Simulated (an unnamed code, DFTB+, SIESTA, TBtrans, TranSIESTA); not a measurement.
# Green-function transport: ethenedithiolate between two Pt chains (relaxed at zero bias, lead layers held), part 2 of 5

Aim: how much does the transmission of ethenedithiolate between two Pt chains (relaxed at zero bias, lead layers held) hang on the level of theory? The current runs along the third cell vector; the first and last atoms are layers of the leads.

SIESTA 5.4.2, the unnamed code, TranSIESTA 5.4.2, TBtrans 5.4.2 and DFTB+ 25.1; PBE, numerical atomic orbitals (DZP), PseudoDojo norm-conserving files converted to PSML; other levels are named step by step (the session's first sound run).

So far. Step 2 (Relaxing the channel): The path lists 21 of the run's 22 geometries; the energy of the last one is missing from the table. From the first geometry to the last the energy changes by -1.14 eV.

## 3. The same cell by plane waves

This step: PBE, plane waves with PAW; transmission by layers (unnamed code).

Plane waves have no basis tied to the atoms, so this run checks the orbital bases from outside. It uses PAW potentials and a periodic cell whose end atoms stand for the leads. Level: PBE, plane waves with PAW; transmission by layers.

Input file input.yaml:

```yaml
crystal:
  lattice:
    - [9.389355876, 0.0, 0.0]
    - [0.0, 9.0, 0.0]
    - [0.0, 0.0, 34.2254539307]
  atoms:
    - { symbol: Pt, position: [0.5000000067, 0.5000000001, 0.0350616241] }
    - { symbol: Pt, position: [0.5000000067, 0.5000000001, 0.1051848723] }
    - { symbol: Pt, position: [0.5000000067, 0.5000000001, 0.1753081205] }
    - { symbol: Pt, position: [0.5000000067, 0.5000000001, 0.2454313687] }
    - { symbol: Pt, position: [0.432346735, 0.5000001912, 0.3145505756] }
    - { symbol: Pt, position: [0.521302311, 0.5000003905, 0.3831105271] }
    - { symbol: S, position: [0.3993096508, 0.5000001941, 0.438497289] }
    - { symbol: H, position: [0.6664693111, 0.5000004086, 0.4960780026] }
    - { symbol: C, position: [0.4376552942, 0.5000003447, 0.4882058721] }
    - { symbol: C, position: [0.5623369961, 0.5000003782, 0.5117948599] }
    - { symbol: H, position: [0.3335249656, 0.5000004049, 0.5039239528] }
    - { symbol: S, position: [0.6006803234, 0.5000003665, 0.5615038195] }
    - { symbol: Pt, position: [0.4786890463, 0.5000003923, 0.6168912085] }
    - { symbol: Pt, position: [0.5676581817, 0.5000002917, 0.6854499259] }
    - { symbol: Pt, position: [0.5000000067, 0.5000000001, 0.7545686335] }
    - { symbol: Pt, position: [0.5000000067, 0.5000000001, 0.8246918817] }
    - { symbol: Pt, position: [0.5000000067, 0.5000000001, 0.8948151299] }
    - { symbol: Pt, position: [0.5000000067, 0.5000000001, 0.9649383781] }
kpoints:
  mp_grid: { grid: [1, 1, 3] }
hamiltonian:
  xc: pbe
scf:
  occupations: { method: fermi_dirac, width: 0.05 }
output:
  transmission:
    leads: [[0, 1]]
    e_range: [-2.0, 2.0]
    de: 0.05
    kmesh: [1, 1]
    reduced_basis: true
  write_potential: true
  write_density: true
  volumetric_format: npy
```

The run is started by

```
dft run input.yaml --threads 2 --pin off --max-ram 4096MiB --backend cpu --events-out ev --progress --plain --runs-dir out
```

Numbers of over 12 decimals in the logs are rounded to 6 here.

The program printed:

```text
Warning: the atoms were moved onto the symmetric positions of the space group found under crystal.symmetry.tolerance 1.0e-5 (fractional; no operation is sought that the atoms, as they stand in a round, miss by more than twice it, and no atom is moved by as much as it), and the run uses the moved positions. Before a round's move an operation carried an atom to 7.47e-5 Å from where it should land, the largest such dist [...]
Engine: dft, x86_64-unknown-linux-gnu
Pseudopotentials: kind: paw
Pseudopotential: Pt, paw, valence charge 18, recommended cutoff 420 eV (normal), Pt.paw
Pseudopotential: S, paw, valence charge 6, recommended cutoff 420 eV (normal), S.paw
Pseudopotential: H, paw, valence charge 1, recommended cutoff 420 eV (normal), H.paw
Pseudopotential: C, paw, valence charge 4, recommended cutoff 420 eV (normal), C.paw
Functional definition: PBE
  parameter kappa = 0.804
  parameter beta = 0.066725
  exchange = pbe_x(kappa = kappa, mu = beta*pi^2/3)
  correlation = pbe_c(beta = beta)
Crystal: 18 atoms, lattice volume = 2892.195 Å³
Basis set: ecut = 420 eV, 56499 PW (Γ)
Bands: 143, of which v1, the nominal top of the filled ones, is band 119 counted from 1 (118 counted from 0)
Symmetry: 4 space group operations
Space group: P2/m (ITA 10), of the structure as read, at distance tolerance 1.4e-4 Å
k-points: 2 of 3
Non-local potential: Pt, projectors of the file, l = 0: 3, l = 1: 2, l = 2: 2, l = 3: 1
Non-local potential: S, projectors of the file, l = 0: 2, l = 1: 2, l = 2: 2
Non-local potential: H, projectors of the file, l = 0: 2, l = 1: 1
Non-local potential: C, projectors of the file, l = 0: 2, l = 1: 2, l = 2: 1
PAW form: soft (Blöchl's): semilocal exchange-correlation on the pseudo side does not see the compensation charge
PAW one-centre angular grid: Pt, 590 points (default); XC on 64 Gauss nodes
PAW one-centre angular grid: S, 110 points (default); XC on 64 Gauss nodes
PAW one-centre angular grid: H, 110 points (default); XC on 64 Gauss nodes
PAW one-centre angular grid: C, 110 points (default); XC on 64 Gauss nodes
Initial density: superposition of atomic densities (neutral atoms: chi_scale 0, normalization atom), corrected by the library's trained network
Initial wavefunctions: pseudopotential atomic-orbital guess
Functional: x = pbe(κ = 0.804, μ = 0.219515), c = pbe(β = 0.066725)
SCF iter   1: F=—  HF=-152582.817691 eV  |F-HF|=—  |Δ(HF+E_count)|=         —  Δρ=9.08e-3  dr2=2.15e1  ethr=1.77e-3  ⟨swp⟩=7.0  Hψ=1148  notcnv=0  defer=10
preconditioner: auto → LDOS  [metal: Δε(μ)=0.003 eV  Ē_g=5.352 eV  σ=0.050 eV  W_gap=0.02  n_scr=294 (ndim 8)  ℏωp=8.2 eV  f_vac=0.773  D(μ)=32.10/eV (n_scr^D=126)  β→1.0]
SCF iter   2: F=—  HF=-152582.354373 eV  |F-HF|=—  |Δ(HF+E_count)|=   4.63e-1  Δρ=5.18e-3  dr2=9.61e-1  ethr=1.77e-3  ⟨swp⟩=2.0  Hψ=346  notcnv=0  defer=22
SCF iter   3: F=—  HF=-152582.408853 eV  |F-HF|=—  |Δ(HF+E_count)|=   5.45e-2  Δρ=2.99e-3  dr2=8.55e-1  ethr=4.04e-4  ⟨swp⟩=2.5  Hψ=427  notcnv=0  defer=22
SCF iter   4: F=—  HF=-152582.382178 eV  |F-HF|=—  |Δ(HF+E_count)|=   2.67e-2  Δρ=9.78e-4  dr2=1.37e-1  ethr=3.59e-4  ⟨swp⟩=2.0  Hψ=266  notcnv=0  defer=22
SCF iter   5: F=—  HF=-152582.380809 eV  |F-HF|=—  |Δ(HF+E_count)|=   1.37e-3  Δρ=3.64e-4  dr2=2.01e-2  ethr=5.78e-5  ⟨swp⟩=1.0  Hψ=264  notcnv=0  defer=22
SCF iter   6: F=—  HF=-152582.380806 eV  |F-HF|=—  |Δ(HF+E_count)|=   2.71e-6  Δρ=1.45e-4  dr2=2.22e-3  ethr=8.46e-6  ⟨swp⟩=2.0  Hψ=278  notcnv=0  defer=22
SCF iter   7: F=—  HF=-152582.380999 eV  |F-HF|=—  |Δ(HF+E_count)|=   1.93e-4  Δρ=6.66e-5  dr2=3.05e-4  ethr=9.35e-7  ⟨swp⟩=2.0  Hψ=360  notcnv=0  defer=22
SCF iter   8: F=—  HF=-152582.381078 eV  |F-HF|=—  |Δ(HF+E_count)|=   7.87e-5  Δρ=2.90e-5  dr2=5.76e-5  ethr=1.28e-7  ⟨swp⟩=2.0  Hψ=388  notcnv=0  defer=22
SCF iter   9: F=—  HF=-152582.382034 eV  |F-HF|=—  |Δ(HF+E_count)|=   9.56e-4  Δρ=1.67e-5  dr2=1.99e-5  ethr=2.42e-8  ⟨swp⟩=2.0  Hψ=355  notcnv=0  defer=22
SCF iter  10: F=—  HF=-152582.382036 eV  |F-HF|=—  |Δ(HF+E_count)|=   2.84e-6  Δρ=7.29e-6  dr2=3.90e-6  ethr=8.35e-9  ⟨swp⟩=2.0  Hψ=270  notcnv=0  defer=22
SCF iter  11: F=—  HF=-152582.382038 eV  |F-HF|=—  |Δ(HF+E_count)|=   1.47e-6  Δρ=3.45e-6  dr2=7.96e-7  ethr=1.64e-9  ⟨swp⟩=2.0  Hψ=340  notcnv=0  defer=22
SCF iter  12: F=-152582.382038 eV  HF=-152582.382038 eV  |F-HF|=5.94e-9  |Δ(HF+E_count)|=   3.30e-7  Δρ=1.34e-6  dr2=9.55e-8  ethr=4.20e-11  ⟨swp⟩=13.0  Hψ=982  notcnv=0
SCF 1 converged in 12 iterations: F = -152582.382038 eV  dr2 = 9.55e-8
  greatest PAW one-centre occupation: 1.000 electrons in one spin orbital (limit 2), on the Pt atom at site 15 (counted from 0), in its partial waves of l = 0
transmission: 6 of 55 steps passed
transmission: 11 of 55 steps passed
[...]
transmission: 55 of 55 steps passed
WARN: The input density's exchange-correlation potential varies sharply where the density is thin. Do not read a vacuum level from v_tot or v_xc, or from such a field of the output density. On a cell that repeats whose density bears no net charge and no dipole along the vacuum's axis use v_es (v_loc + v_h of the components); under efield.dipole_correction with no amplitude use v_es + v_field, which holds any external [...]
SCF converged after 12 iterations
the last check of whether an eigenvalue changes by more than its tolerance under the output density was not made (no_room)
Free energy (F): -152582.382038 eV
Harris-Foulkes:  -152582.382038 eV  (|F-HF|=5.94e-9)
Internal energy: -152582.176094 eV  (E = F + TS)
E sigma→0 (E₀):  -152582.279066 eV
Entropy (-TS):   -0.205944 eV (-11.441 meV/atom)
Fermi energy:    -3.933282 eV
--- Per-component energies (eV) ---
  E_band       = -7337.789608
  E_kinetic    = 8038.543243
  E_local      = -76794.269444  (includes V_loc(G=0)·N_el)
  E_nonlocal   = 2536.184898
  E_hartree    = 33143.694497
  E_xc         = -3406.772673
  E_vxc        = -3889.187026  (∫ρ·V_xc dr)
  E_paw        = -114861.643739  (= ΣΔE_a)
  E_vpaw       = -3516.454341  (= ΣTr[D̂ρ^β])
  E_aug_tail   = -0.000246  (compensation charges beyond the density's cutoff)
  E_ewald      = -1237.912631
  E_smearing   = -0.205944  (= −TS)
  E_closure    = 0.000000  (closes the sum)
  Σ components = -152582.382038   (vs F -152582.382038, Δ=0.00e0)
--- Band table (eV) ---
  k-point 0: bands = [... 115 lower, -4.1919, -4.0453, -3.9996, -3.9725, -3.9200, -3.7171, -3.7064, -3.6499, ... 20 higher]
  k-point 1: bands = [... 115 lower, -4.1882, -4.0690, -4.0452, -4.0004, -3.9218, -3.7025, -3.6483, -3.6436, ... 20 higher]
--- Transmission ---
  basis      : 737 plane waves across, 55 finite elements along
  points     : 1, standing for a mesh of 1 x 1
  energies   : 81 from -2.000000 to 2.000000 eV about the Fermi level, 0.050000 eV apart; the leads are filled to 0.000000 eV, and channels, transmission and decay are at 0.000000 eV
  crystal 0  : Pt1, at the sites [0, 1], period 2.4000 Å, over 19.20 Å; its Hamiltonian steps by up to 53.1 meV: too much for a lead, lay more layers or, if its atoms are ordered, name the step of that order
    offset         : up to 0.0000 Å between an atom of the period and one for which it stands
    channels       : 4.000000e0 a spin
    conductance    : none, the energies end too early or step too widely for 300 K: set another output.transmission.e_range or a lower de, or, where they end at an eighth of basis.ecutwfc, a higher one
  junction   : crystal 0 to crystal 0, 0.70 to 32.52 Å
    transmission   : 1.830784e-1 a spin
    conductance    : none, the energies end too early or step too widely for 300 K: set another output.transmission.e_range or a lower de, or, where they end at an eighth of basis.ecutwfc, a higher one
```

It took 26 min on 2 threads of Intel Xeon Platinum 8559C (Emerald Rapids), shared host; peak memory 3.9 GiB.

In the SCF lines HF is the Harris–Foulkes energy and dr2 the Hartree energy of the density residual, in eV; the loop may stop once dr2 is under the threshold and the program's other checks hold. Hψ counts applications of the Hamiltonian.

Numbers from this step:

| Item | Value |
| --- | --- |
| free energy | -152582.3820 eV |
| transmission at the Fermi level | 0.1831 |

One spin. The transmission by energy, zero at the Fermi level:

```
energy (eV)  transmission
     -2.000          1.18
     -1.800          1.11
     -1.600         0.847
     -1.400         0.533
     -1.200         0.622
     -1.000          1.43
     -0.900          1.65
     -0.800          1.33
     -0.600         0.535
     -0.400         0.933
     -0.350          1.08
     -0.200         0.486
      0.000         0.183
      0.200         0.178
      0.400         0.328
      0.550         0.960
      0.600         0.405
      0.800       0.00462
      1.000        1.0e-4
      1.200        2.7e-5
      1.400        3.5e-8
      1.600        4.7e-5
      1.800        2.5e-4
      2.000        8.3e-4
```

One spin. The open channels of the lead by energy, zero at the Fermi level:

```
energy (eV)  open channels of the lead
     -2.000                          3
     -1.800                          3
     -1.600                          3
     -1.400                          4
     -1.200                          6
     -1.000                          4
     -0.800                          6
     -0.600                          6
     -0.400                          6
     -0.200                          4
      0.000                          4
      0.200                          4
      0.400                          3
      0.600                          3
      0.800                          3
      1.000                          1
      1.200                          1
      1.400                          1
      1.600                          1
      1.800                          1
      2.000                          1
```

The transmission at the Fermi level is 0.183.

At the Fermi level the transmission is 0.183.

## 4. Bulk run of the lead

This step: PBE, numerical atomic orbitals (DZP), PseudoDojo norm-conserving files converted to PSML; periodic bulk run (SIESTA 5.4.2).

System of this step: principal layer of the lead. The cell holds 4 atoms: 4 Pt. Its edges and angles: a = 9.389 Å, b = 9.000 Å, c = 9.600 Å, α = 90.0°, β = 90.0°, γ = 90.0°. Vacuum lies along a and b. The structure's axis is c.

The half-infinite leads enter through self-energies, which come from the Hamiltonian of one bulk principal layer. This run also gives the lead's Fermi level, to which the junction is matched.

Input file ELEC.fdf:

```
SystemLabel ELEC
NumberOfAtoms 4
NumberOfSpecies 4
%block ChemicalSpeciesLabel
  1 78 Pt
  2 16 S
  3 1 H
  4 6 C
%endblock ChemicalSpeciesLabel
LatticeConstant 1.0 Ang
%block LatticeVectors
  9.389356 0.000000 0.000000
  0.000000 9.000000 0.000000
  0.000000 0.000000 9.600000
%endblock LatticeVectors
AtomicCoordinatesFormat Ang
%block AtomicCoordinatesAndAtomicSpecies
  4.694678 4.500000 1.200000 1
  4.694678 4.500000 3.600000 1
  4.694678 4.500000 6.000000 1
  4.694678 4.500000 8.400000 1
%endblock AtomicCoordinatesAndAtomicSpecies
XC.Functional GGA
XC.Authors PBE
PAO.BasisSize DZP
PAO.EnergyShift 0.01 Ry
PAO.SplitNorm 0.15
Mesh.Cutoff 300 Ry
ElectronicTemperature 300 K
Spin non-polarized
MaxSCFIterations 200
SCF.MustConverge true
SCF.DM.Tolerance 0.0001
SCF.H.Tolerance 0.001 eV
SCF.Mixer.Method Pulay
SCF.Mixer.Weight 0.1
SCF.Mixer.History 10
WriteMullikenPop 1
%block kgrid.MonkhorstPack
  1 0 0 0.0
  0 1 0 0.0
  0 0 32 0.0
%endblock kgrid.MonkhorstPack
Diag.ParallelOverK true
TS.HS.Save true
```

The run is started by

```
OMP_NUM_THREADS=1 mpirun -n 2 siesta ELEC.fdf > dzp.lead.out
```

The program printed:

```text
[set-up: chosen lines alone; mixer, timer, moment and ruler lines and repeats of a warning are left out throughout]
                           *  WELCOME TO SIESTA  *
reinit: Reading from file ELEC.fdf
reinit: System Label: ELEC
Semicore shell(s) with  8 electrons included in the valence for Pt
%block PAO.Basis                 # Define Basis set
# WARNING: This information might be incomplete!
Pt                    5                    # Species label, number of l-shells
 n=5   0   1                         # n, l, Nzeta
   2.496
   1.000
 n=6   0   2                         # n, l, Nzeta
   6.393      4.658
   1.000      1.000
 n=5   1   1                         # n, l, Nzeta
   2.949
   1.000
 n=6   1   1                         # n, l, Nzeta
   6.393
   1.000
 n=5   2   2                         # n, l, Nzeta
   4.859      3.270
   1.000      1.000
S                     2                    # Species label, number of l-shells
 n=3   0   2                         # n, l, Nzeta
   4.449      3.085
   1.000      1.000
 n=3   1   2 P   1                   # n, l, Nzeta, Polarization, NzetaPol
   5.501      3.851
   1.000      1.000
H                     1                    # Species label, number of l-shells
 n=1   0   2 P   1                   # n, l, Nzeta, Polarization, NzetaPol
   5.233      3.529
   1.000      1.000
C                     2                    # Species label, number of l-shells
 n=2   0   2                         # n, l, Nzeta
   4.484      3.048
   1.000      1.000
 n=2   1   2 P   1                   # n, l, Nzeta, Polarization, NzetaPol
   5.436      3.692
   1.000      1.000
%endblock PAO.Basis
siesta: System type = chain
initatomlists: Number of atoms, orbitals, and projectors:      4    76   128
redata: Spin configuration                          = none
redata: Mesh Cutoff                                 =   300.0000 Ry
redata: Max. number of SCF Iter                     =      200
Total number of electrons:    72.000000
siesta: k-grid: Number of k-points = 17
Attempting to read DM from file... Failed...
InitMesh: MESH = 100 x 96 x 108 = 1036800
InitMesh: Mesh cutoff (required, used) =   300.000   313.495 Ry
[...]
iscf     Eharris(eV)        E_KS(eV)     FreeEng(eV)     dDmax    Ef(eV) dHmax(eV)
   scf:    1   -14132.248078   -14176.090586   -14176.102959  1.696835 -1.582068 17.358994
   scf:    2   -14193.560452   -14185.300993   -14185.312904  0.422731 -2.486818 12.539875
   scf:    3   -14199.364758   -14195.280832   -14195.293567  0.929592 -5.040331  0.634752
   scf:    4   -14194.999777   -14195.197291   -14195.211030  0.116485 -5.418612  1.305389
   scf:    5   -14195.354665   -14195.307023   -14195.320004  0.074549 -5.157118  0.053898
   scf:    6   -14195.301611   -14195.304747   -14195.317659  0.009306 -5.186778  0.194309
   scf:    7   -14195.307306   -14195.307143   -14195.320179  0.016510 -5.134280  0.034545
   scf:    8   -14195.307240   -14195.307197   -14195.320235  0.001114 -5.137805  0.017138
   scf:    9   -14195.307228   -14195.307218   -14195.320252  0.001202 -5.141934  0.000249
mix: Pulay -- inversion failed, > SVD [rank/size] 4 / 8
   scf:   10   -14195.307218   -14195.307218   -14195.320252  0.000015 -5.141981  0.000025
SCF Convergence by DM+H criterion
max |DM_out - DM_in|         :     0.0000153361
max |H_out - H_in|      (eV) :     0.0000251464
SCF cycle converged after 10 iterations
[...]
siesta: E_KS(eV) =           -14195.3072
[...]
Max    0.000000    constrained
[...]
siesta: Final energy (eV):
siesta:  Band Struct. =   -2454.257536
siesta:       Kinetic =    4072.750206
siesta:       Hartree =   10496.124956
siesta:         Edftu =       0.000000
siesta:       Eso     =       0.000000
siesta:    Ext. field =       0.000000
siesta:         Exch. =   -2427.946451
siesta:         Corr. =    -151.180763
siesta:     Bulk bias =       0.000000
siesta:   Exch.-corr. =   -2579.127214
siesta:  Ion-electron =  -25675.942348
siesta:       Ion-ion =    -509.112818
siesta:       Ekinion =       0.000000
siesta: D3 dispersion =       0.000000
siesta:         Total =  -14195.307218
siesta:         Fermi =      -5.141981
[...]
WARNING: BASIS_ENTHALPY and BASIS_HARRIS_ENTHALPY files are deprecated. They will be removed in future releases.
[...]
Mulliken Atomic Populations:
Atom #   charge [q] valence [e]  Species
     1    -0.000000   18.000000  Pt
     2    -0.000000   18.000000  Pt
     3     0.000000   18.000000  Pt
     4     0.000000   18.000000  Pt
--------------------
 Total     0.000000
[...]
Job completed
Job completed
```

This step gave:

```
free energy                                    : -14195.3203 eV
Fermi energy                                   : -5.142 eV
orbitals                                       : 76
largest coupling past the next principal layer : 0 eV
```

SIESTA lists orbital radii in bohr. The longest on the lead's atoms, 6.39 bohr, is 3.38 Å, so two such orbitals overlap up to 6.77 Å; the nearest atoms of layers two apart are 12.00 Å apart. The projectors of the pseudopotentials let the Hamiltonian reach a little farther than the overlap.

A principal layer may touch only the next one. The stored Hamiltonian has no element past the next layer.

(Part 2 of 5 ends here.)

[Logs are printed without paths, hosts, clocks, repeated set-up lines and the standing remarks that a program may print on its own settings, such as how far it seeks lower states.]

[Hosts, paths, dates, database ids (printed as entryN), source tags and the programs' standing remarks are cut or masked in the printed files.]

[The hand estimate by Mott's formula is printed only where it lies within 25 % of the full integral.]
